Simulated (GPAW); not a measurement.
**Work function of Si/Ag(111) at several levels**

How far do functional and basis move the work function of Si/Ag(111)?

Main program and level: GPAW 26.7.0; GPAW, PAW setups; slab in vacuum, relaxation, in the first sound run; inputs show where later runs differ.

## (1) The starting structure

The cell holds 5 atoms: 4 Ag and 1 Si. Its edges and angles: a = 2.892 Å, b = 2.892 Å, c = 25.191 Å, α = 90.0°, β = 90.0°, γ = 60.0°. Vacuum lies along c.

Structure file:

```cif
data_structure
_symmetry_space_group_name_H-M 'P 1'
_symmetry_Int_Tables_number 1
_cell_length_a 2.8921
_cell_length_b 2.8921
_cell_length_c 25.1906
_cell_angle_alpha 90.000
_cell_angle_beta 90.000
_cell_angle_gamma 60.000
_cell_volume 182.47
loop_
_atom_site_label
_atom_site_type_symbol
_atom_site_fract_x
_atom_site_fract_y
_atom_site_fract_z
_atom_site_occupancy
Ag1 Ag 0.00000 0.00000 0.31758 1
Ag2 Ag 0.33333 0.33333 0.41132 1
Ag3 Ag 0.66667 0.66667 0.50506 1
Ag4 Ag 0.00000 0.00000 0.59880 1
Si5 Si 0.66667 0.66667 0.68242 1
```

## (2) Relaxation

Forces are removed first; all later runs use this geometry. The lowest 2 atoms are held at bulk positions and keep their forces.

run.py reads:

```python
import json
import numpy as np
from ase import Atoms
from ase.constraints import FixAtoms
from ase.optimize import BFGS
from gpaw import GPAW, PW

slab = Atoms(
    ['Ag', 'Ag', 'Ag', 'Ag', 'Si'],
    positions=[
        [0.00000, 0.00000, 8.00000],
        [1.44603, 0.83487, 10.36136],
        [2.89207, 1.66974, 12.72273],
        [0.00000, 0.00000, 15.08409],
        [2.89207, 1.66974, 17.19058]],
    cell=[[2.89207, 0.0, 0.0], [1.44603, 2.5046, 0.0], [0.0, 0.0, 25.19058]],
    pbc=[True, True, False])

slab.calc = GPAW(mode=PW(400), xc='PBE', kpts={'size': (12, 12, 1), 'gamma': True},
                 occupations={'name': 'fermi-dirac', 'width': 0.1}, nbands='200%',
                 convergence={'density': 1e-05}, maxiter=200,
                 poissonsolver={'dipolelayer': 'xy'},
                 symmetry={'tolerance': 1e-3, 'extra_ids': [1, 1, 0, 0, 0]}, txt='slab.txt')
result = {}
slab.set_constraint(FixAtoms([0, 1]))
path = []
opt = BFGS(slab, maxstep=0.2)
opt.attach(lambda: path.append((slab.get_potential_energy(), slab.positions.tolist(), slab.get_forces().tolist())))
result['relaxed'] = bool(opt.run(fmax=0.03, steps=40))
result['path'] = path
energy = slab.get_potential_energy()
fermi = slab.calc.get_fermi_level()
v = slab.calc.get_electrostatic_potential().mean((0, 1)) - fermi
n = slab.calc.get_pseudo_density().mean((0, 1))
L = slab.cell[2, 2]
z = np.arange(len(v)) * L / len(v)
low, high = slab.positions[:, 2].min(), slab.positions[:, 2].max()
below, above = np.interp([low - 5.8, high + 5.8], z, v)
slopes = [np.interp(x, z, np.gradient(v, z)) for x in (low - 5.8, high + 5.8)]
eps = np.array([[slab.calc.get_eigenvalues(k, s) for k in range(len(slab.calc.get_ibz_k_points()))]
                for s in range(slab.calc.get_number_of_spins())]) - fermi
top, bottom = eps[eps < 0].max(), eps[eps > 0].min()
dipole = slab.get_dipole_moment()[2]
print(f'energy {energy:.4f} eV, Fermi level {fermi:.4f} eV, dipole {dipole:.5f} e A')
print(f'potential 5.8 A off the faces, from the Fermi level: lower {below:.4f} eV, upper {above:.4f} eV')
print(f'slope of the potential there: lower {slopes[0]:.5f}, upper {slopes[1]:.5f} eV/A')
print(f'nearest levels on the mesh: {top:.4f} and {bottom:.4f} eV')
print('magnetic moment', round(slab.get_magnetic_moment(), 3))
result.update(energy=energy, fermi=fermi, dipole=dipole, below=below, above=above, slopes=slopes, edges=[top, bottom],
              z=z.tolist(), v=v.tolist(), n=n.tolist(), positions=slab.positions.tolist(),
              forces=slab.get_forces(apply_constraint=False).tolist(), moments=slab.get_magnetic_moments().tolist())
json.dump(result, open('result.json', 'w'))
```

Run with:

```console
> OMP_NUM_THREADS=1 OPENBLAS_NUM_THREADS=1 python run.py
```

The log of the run:

```text
Step          Energy          fmax
BFGS:    0      -15.394563        0.512583
BFGS:    1      -15.399113        0.467567
BFGS:    2      -15.418720        0.166927
BFGS:    3      -15.419813        0.196091
BFGS:    4      -15.421855        0.211597
BFGS:    5      -15.423732        0.181844
BFGS:    6      -15.425789        0.163803
BFGS:    7      -15.427133        0.202489
BFGS:    8      -15.428434        0.212537
BFGS:    9      -15.430297        0.196037
BFGS:   10      -15.433536        0.140201
BFGS:   11      -15.436726        0.103798
BFGS:   12      -15.437886        0.041814
BFGS:   13      -15.438055        0.008016
energy -15.4033 eV, Fermi level 1.3731 eV, dipole -0.00890 e A
potential 5.8 A off the faces, from the Fermi level: lower 4.4698 eV, upper 4.6961 eV
slope of the potential there: lower -0.00017, upper 0.00020 eV/A
nearest levels on the mesh: -0.0762 and 0.0422 eV
magnetic moment 0.0
```

It took 21 min on 1 thread of Arm Neoverse V2, shared host; peak memory 0.26 GiB.

The steps of the relaxation:

```csv
step,energy less that of the first step (eV),largest force (eV/Å)
1,0.0000,0.5126
2,-0.0046,0.4676
3,-0.0244,0.1669
4,-0.0255,0.1961
5,-0.0275,0.2116
6,-0.0294,0.1818
7,-0.0313,0.1638
8,-0.0326,0.2025
9,-0.0338,0.2125
10,-0.0355,0.1960
11,-0.0386,0.1402
12,-0.0416,0.1038
13,-0.0427,0.0418
14,-0.0429,0.0080
```

The atoms that moved most (Å):

```csv
atom,dx,dy,dz,length
Si5,0.000,0.000,0.249,0.249
Ag4,0.000,0.000,0.119,0.119
Ag3,0.000,0.000,0.050,0.050
```

Final coordinates:

```xyz
5
Lattice="2.8921 0.0000 0.0000 1.4460 2.5046 0.0000 0.0000 0.0000 25.1906" Properties=species:S:1:pos:R:3
Ag    0.0000    0.0000    8.0000
Ag    1.4460    0.8349   10.3614
Ag    2.8921    1.6697   12.7723
Ag    0.0000    0.0000   15.2029
Si    2.8921    1.6697   17.4395
```

This step gave:

```yaml
dipole_along_the_normal: -0.008895 e·Å
levels_nearest_the_fermi_level_on_the_mesh: -0.07621, 0.04220 eV from the Fermi level
upper_work_function: 4.696 eV
lower_work_function: 4.470 eV
```

Electrostatic potential energy of an electron (without an applied field's), less the Fermi level, planar mean against z:

z (Å), electrostatic potential energy of an electron (without an applied field's), less the Fermi level, planar mean (eV) and a bar from the least value:
```
      0.0        4.6 ##############################
      0.5        4.5 ##############################
      1.0        4.5 ##############################
      1.5        4.5 ##############################
      2.0        4.5 ##############################
      2.5        4.5 ##############################
      3.0        4.5 ##############################
      3.5        4.5 ##############################
      4.0        4.5 ##############################
      4.5        4.5 ##############################
      5.0        4.4 ##############################
      5.5        4.4 ##############################
      6.0        4.2 #############################
      6.5        3.5 #############################
      7.0        0.9 #########################
      7.5       -9.0 ##############
      8.0      -20.6 
      8.5       -9.0 ##############
      9.0        0.1 #########################
      9.5       -1.3 #######################
     10.0      -13.6 ########
     10.5      -19.6 #
     11.0       -5.2 ##################
     11.5        0.9 ##########################
     12.0       -2.4 ######################
     12.5      -16.1 #####
     13.0      -17.3 ####
     13.5       -3.2 #####################
     14.0        1.1 ##########################
     14.5       -3.9 ####################
     15.0      -18.3 ###
     15.5      -15.7 ######
     16.0       -2.6 #####################
     16.5       -1.1 #######################
     17.0       -9.8 #############
     17.5      -17.7 ###
     18.0       -6.2 #################
     18.5        1.5 ##########################
     19.0        3.9 #############################
     19.5        4.5 ##############################
     20.0        4.6 ##############################
     20.5        4.7 ##############################
     21.0        4.7 ##############################
     21.5        4.7 ##############################
     22.0        4.7 ##############################
     22.5        4.7 ##############################
     23.0        4.7 ##############################
     23.5        4.7 ##############################
     24.0        4.7 ##############################
     24.5        4.7 ##############################
     25.0        4.6 ##############################
```

The pseudo valence density, planar mean oscillates, so the rows of the table below give means over windows of 2.31 Å about each position, cut where the curve ends. Its maxima inside the range that stand out by 2 % of the span (Å: e/Å³): 8.0: 2.57, 10.3: 2.50, 12.8: 2.56, 15.1: 2.47. Its minima: 9.2: 0.193, 11.5: 0.180, 14.1: 0.180.

The pseudo valence density, planar mean by z; means over each step:

```csv
z (Å),"pseudo valence density, planar mean (e/Å³)"
3.46,5.4e-5
5.77,0.0196
8.08,1.00
10.39,1.01
12.70,1.01
15.01,1.01
17.32,0.233
19.63,0.0213
21.94,3.8e-5
```

The relaxation lowered the energy of the cell by 0.0429 eV (energies extrapolated to zero smearing; the optimiser's log prints free energies). The largest force left on a free atom is 0.0080 eV/Å.

## (3) The slab's potential

The work function is the vacuum plateau of the electrostatic potential less the Fermi level; a dipole layer lets the two faces have plateaus of their own.

This step: GPAW, PAW setups; slab in vacuum (GPAW 26.7.0).

Edit run.py of step 2 so:

```diff
@@ -3,4 +3,2 @@
 from ase import Atoms
-from ase.constraints import FixAtoms
-from ase.optimize import BFGS
 from gpaw import GPAW, PW
@@ -12,5 +10,5 @@
         [1.44603, 0.83487, 10.36136],
-        [2.89207, 1.66974, 12.72273],
-        [0.00000, 0.00000, 15.08409],
-        [2.89207, 1.66974, 17.19058]],
+        [2.89207, 1.66974, 12.77235],
+        [0.00000, 0.00000, 15.20293],
+        [2.89207, 1.66974, 17.43953]],
     cell=[[2.89207, 0.0, 0.0], [1.44603, 2.5046, 0.0], [0.0, 0.0, 25.19058]],
@@ -22,10 +20,4 @@
                  poissonsolver={'dipolelayer': 'xy'},
-                 symmetry={'tolerance': 1e-3, 'extra_ids': [1, 1, 0, 0, 0]}, txt='slab.txt')
+                 symmetry={'tolerance': 1e-3}, txt='slab.txt')
 result = {}
-slab.set_constraint(FixAtoms([0, 1]))
-path = []
-opt = BFGS(slab, maxstep=0.2)
-opt.attach(lambda: path.append((slab.get_potential_energy(), slab.positions.tolist(), slab.get_forces().tolist())))
-result['relaxed'] = bool(opt.run(fmax=0.03, steps=40))
-result['path'] = path
 energy = slab.get_potential_energy()
```

The log of the run:

```text
energy -15.4033 eV, Fermi level 1.3732 eV, dipole -0.00896 e A
potential 5.8 A off the faces, from the Fermi level: lower 4.4697 eV, upper 4.6959 eV
slope of the potential there: lower -0.00016, upper 0.00019 eV/A
nearest levels on the mesh: -0.0762 and 0.0422 eV
magnetic moment 0.0
```

It took 99 s on 1 thread; peak memory 0.25 GiB.

Numbers from this step:

| Property | Result |
| --- | --- |
| dipole along the normal | -0.008959 e·Å |
| levels nearest the Fermi level on the mesh | -0.07619, 0.04222 eV from the Fermi level |

The electrostatic potential energy of an electron (without an applied field's), less the Fermi level, planar mean oscillates, so the rows of the table below give means over windows of 2.41 Å about each position, cut where the curve ends. Its maxima inside the range that stand out by 2 % of the span (Å: eV): 9.1: 0.685, 11.5: 1.05, 14.0: 1.14, 16.3: -0.372. Its minima: 8.0: -20.7, 10.4: -20.8, 12.8: -20.6, 15.2: -21.0, 17.4: -18.1.

The electrostatic potential energy of an electron (without an applied field's), less the Fermi level, planar mean by z; means over each step:

z (Å), electrostatic potential energy of an electron (without an applied field's), less the Fermi level, planar mean (eV) and a bar from the least value:
```
     1.21        4.5 ##############################
     3.62        4.5 #############################
     6.03        3.4 ###########################
     8.44       -8.1 ##
    10.85       -8.0 ##
    13.26       -7.9 ##
    15.67       -8.8 
    18.08       -5.4 #######
    20.48        4.6 ##############################
    22.90        4.7 ##############################
```

Table of pseudo valence density, planar mean by z:

```csv
z (Å),"pseudo valence density, planar mean (e/Å³)"
4.5,2.3e-4
5.0,7.7e-4
5.5,0.00272
6.0,0.00984
6.5,0.0359
7.0,0.168
7.5,0.900
8.0,2.52
8.5,0.926
9.0,0.229
9.5,0.305
10.0,1.42
10.5,2.33
11.0,0.579
11.5,0.190
12.0,0.379
12.5,1.77
13.0,1.96
13.5,0.434
14.0,0.183
14.5,0.452
15.0,2.03
15.5,1.66
16.0,0.378
16.5,0.222
17.0,0.265
17.5,0.239
18.0,0.245
18.5,0.115
19.0,0.0350
19.5,0.00875
20.0,0.00219
20.5,5.5e-4
21.0,1.3e-4
```

Force by atom:

```csv
atom,x (eV/Å),y (eV/Å),z (eV/Å),size
Ag1,0.000,0.000,-0.175,0.175
Ag2,0.000,0.000,0.185,0.185
Ag3,0.000,0.000,-0.004,0.004
Ag4,0.000,0.000,-0.009,0.009
Si5,0.000,0.000,0.004,0.004
```

The potential is flat to 1.9e-4 eV/Å where it is read, so the vacuum is wide enough.

## (4) Self-consistent run: xc = "RPBE"

The same geometry under RPBE, to see how far the functional moves the levels against the vacuum.

Edit run.py of step 3 so:

```diff
@@ -16,3 +16,3 @@
 
-slab.calc = GPAW(mode=PW(400), xc='PBE', kpts={'size': (12, 12, 1), 'gamma': True},
+slab.calc = GPAW(mode=PW(400), xc='RPBE', kpts={'size': (12, 12, 1), 'gamma': True},
                  occupations={'name': 'fermi-dirac', 'width': 0.1}, nbands='200%',
```

The log of the run:

```text
energy -13.0868 eV, Fermi level 1.5073 eV, dipole -0.01423 e A
potential 5.8 A off the faces, from the Fermi level: lower 4.2699 eV, upper 4.6278 eV
slope of the potential there: lower -0.00017, upper 0.00019 eV/A
nearest levels on the mesh: -0.0742 and 0.0456 eV
magnetic moment 0.0
```

Elapsed: 97 s, on 1 thread; peak memory 0.25 GiB.

This step gave:

```
dipole along the normal                    : -0.01423 e·Å
levels nearest the Fermi level on the mesh : -0.07416, 0.04562 eV from the Fermi level
upper work function                        : 4.628 eV
lower work function                        : 4.270 eV
```

Table of electrostatic potential energy of an electron (without an applied field's), less the Fermi level, planar mean by z:

```csv
z (Å),"electrostatic potential energy of an electron (without an applied field's), less the Fermi level, planar mean (eV)"
0.0,4.45
0.5,4.27
1.0,4.27
1.5,4.27
2.0,4.27
2.5,4.27
3.0,4.27
3.5,4.27
4.0,4.27
4.5,4.26
5.0,4.24
5.5,4.18
6.0,3.99
6.5,3.30
7.0,0.694
7.5,-9.12
8.0,-20.7
8.5,-9.10
9.0,-0.0327
9.5,-1.47
10.0,-13.7
10.5,-19.7
11.0,-5.39
11.5,0.763
12.0,-2.55
12.5,-16.3
13.0,-17.5
13.5,-3.32
14.0,0.926
14.5,-4.01
15.0,-18.4
15.5,-15.8
16.0,-2.68
16.5,-1.20
17.0,-9.91
17.5,-17.8
18.0,-6.26
18.5,1.48
19.0,3.83
19.5,4.42
20.0,4.58
20.5,4.61
21.0,4.62
21.5,4.63
22.0,4.63
22.5,4.63
23.0,4.63
23.5,4.63
24.0,4.63
24.5,4.63
25.0,4.55
```

The pseudo valence density, planar mean oscillates, so the rows of the table below give means over windows of 2.31 Å about each position, cut where the curve ends. Its maxima inside the range that stand out by 2 % of the span (Å: e/Å³): 8.0: 2.57, 10.3: 2.50, 12.8: 2.56, 15.1: 2.47. Its minima: 9.2: 0.192, 11.5: 0.179, 14.1: 0.180.

Table of pseudo valence density, planar mean by z; means over each step:

```csv
z (Å),"pseudo valence density, planar mean (e/Å³)"
3.46,6.1e-5
5.77,0.0195
8.08,1.00
10.39,1.01
12.70,1.01
15.01,1.01
17.32,0.233
19.63,0.0214
21.94,4.0e-5
```

Force by atom:

```csv
atom,x (eV/Å),y (eV/Å),z (eV/Å),size
Ag1,0.000,0.000,-0.363,0.363
Ag2,0.000,0.000,0.194,0.194
Ag3,0.000,0.000,0.002,0.002
Ag4,0.000,0.000,0.029,0.029
Si5,0.000,0.000,0.138,0.138
```

The upper face's work function is 4.628 eV, against 4.696 eV in the first plane-wave PBE run at this geometry.

## (5) OptPBE vdW: xc = "optPBE-vdW"

The same geometry under optPBE-vdW, to see how far the functional moves the levels against the vacuum (the van der Waals functionals take revPBE setups).

Edit run.py of step 4 so:

```diff
@@ -16,3 +16,3 @@
 
-slab.calc = GPAW(mode=PW(400), xc='RPBE', kpts={'size': (12, 12, 1), 'gamma': True},
+slab.calc = GPAW(mode=PW(400), xc='optPBE-vdW', kpts={'size': (12, 12, 1), 'gamma': True},
                  occupations={'name': 'fermi-dirac', 'width': 0.1}, nbands='200%',
```

The log of the run:

```text
energy -79.3768 eV, Fermi level 1.3215 eV, dipole -0.00704 e A
potential 5.8 A off the faces, from the Fermi level: lower 4.6485 eV, upper 4.8267 eV
slope of the potential there: lower -0.00022, upper 0.00022 eV/A
nearest levels on the mesh: -0.0647 and 0.0176 eV
magnetic moment 0.0
```

Wall time 1.7 min (1 thread); peak memory 0.38 GiB.

Numbers from this step:

```
dipole along the normal                    : -0.007038 e·Å
levels nearest the Fermi level on the mesh : -0.06474, 0.01757 eV from the Fermi level
upper work function                        : 4.827 eV
lower work function                        : 4.648 eV
```

The upper face's work function is 4.827 eV, against 4.696 eV in the first plane-wave PBE run at this geometry.

## (6) Self-consistent run: xc = "LDA"

The same geometry under LDA, to see how far the functional moves the levels against the vacuum.

Edit run.py of step 5 so:

```diff
@@ -16,3 +16,3 @@
 
-slab.calc = GPAW(mode=PW(400), xc='optPBE-vdW', kpts={'size': (12, 12, 1), 'gamma': True},
+slab.calc = GPAW(mode=PW(400), xc='LDA', kpts={'size': (12, 12, 1), 'gamma': True},
                  occupations={'name': 'fermi-dirac', 'width': 0.1}, nbands='200%',
```

The log of the run:

```text
energy -19.8645 eV, Fermi level 1.0428 eV, dipole 0.00105 e A
potential 5.8 A off the faces, from the Fermi level: lower 4.8880 eV, upper 4.8642 eV
slope of the potential there: lower -0.00015, upper 0.00020 eV/A
nearest levels on the mesh: -0.0841 and 0.0497 eV
magnetic moment 0.0
```

Elapsed: 1.7 min, on 1 thread; peak memory 0.25 GiB.

This step gave:

| Quantity | Value |
| --- | --- |
| dipole along the normal | 0.001046 e·Å |
| levels nearest the Fermi level on the mesh | -0.08408, 0.04970 eV from the Fermi level |
| upper work function | 4.864 eV |
| lower work function | 4.888 eV |

The electrostatic potential energy of an electron (without an applied field's), less the Fermi level, planar mean oscillates, so the rows of the table below give means over windows of 2.41 Å about each position, cut where the curve ends. Its maxima inside the range that stand out by 2 % of the span (Å: eV): 9.1: 1.19, 11.5: 1.54, 14.0: 1.61, 16.3: -0.0541. Its minima: 8.0: -20.3, 10.4: -20.5, 12.8: -20.3, 15.2: -20.7, 17.4: -17.8.

The electrostatic potential energy of an electron (without an applied field's), less the Fermi level, planar mean by z; means over each step:

```csv
z (Å),"electrostatic potential energy of an electron (without an applied field's), less the Fermi level, planar mean (eV)"
1.21,4.89
3.62,4.89
6.03,3.86
8.44,-7.64
10.85,-7.59
13.26,-7.44
15.67,-8.46
18.08,-5.27
20.48,4.81
22.90,4.86
```

The upper face's work function is 4.864 eV, against 4.696 eV in the first plane-wave PBE run at this geometry.

## (7) Self-consistent run: xc = "revPBE"

The same geometry under revPBE, to see how far the functional moves the levels against the vacuum.

Edit run.py of step 6 so:

```diff
@@ -16,3 +16,3 @@
 
-slab.calc = GPAW(mode=PW(400), xc='LDA', kpts={'size': (12, 12, 1), 'gamma': True},
+slab.calc = GPAW(mode=PW(400), xc='revPBE', kpts={'size': (12, 12, 1), 'gamma': True},
                  occupations={'name': 'fermi-dirac', 'width': 0.1}, nbands='200%',
```

The log of the run:

```text
energy -13.5025 eV, Fermi level 1.4833 eV, dipole -0.01323 e A
potential 5.8 A off the faces, from the Fermi level: lower 4.2938 eV, upper 4.6266 eV
slope of the potential there: lower -0.00017, upper 0.00019 eV/A
nearest levels on the mesh: -0.0755 and 0.0489 eV
magnetic moment 0.0
```

Run time: 97 s. Hardware: 1 thread; peak memory 0.25 GiB.

This step gave:

```
dipole along the normal                    : -0.01323 e·Å
levels nearest the Fermi level on the mesh : -0.07549, 0.04886 eV from the Fermi level
upper work function                        : 4.627 eV
lower work function                        : 4.294 eV
```

The upper face's work function is 4.627 eV, against 4.696 eV in the first plane-wave PBE run at this geometry.

(Part 1 of 2 ends here.)

[Logs are printed without paths, hosts, clocks, repeated set-up lines and the standing remarks that a program may print on its own settings, such as how far it seeks lower states.]

[Hosts, paths, dates, database ids (printed as entryN), source tags and the programs' standing remarks are cut or masked in the printed files.]
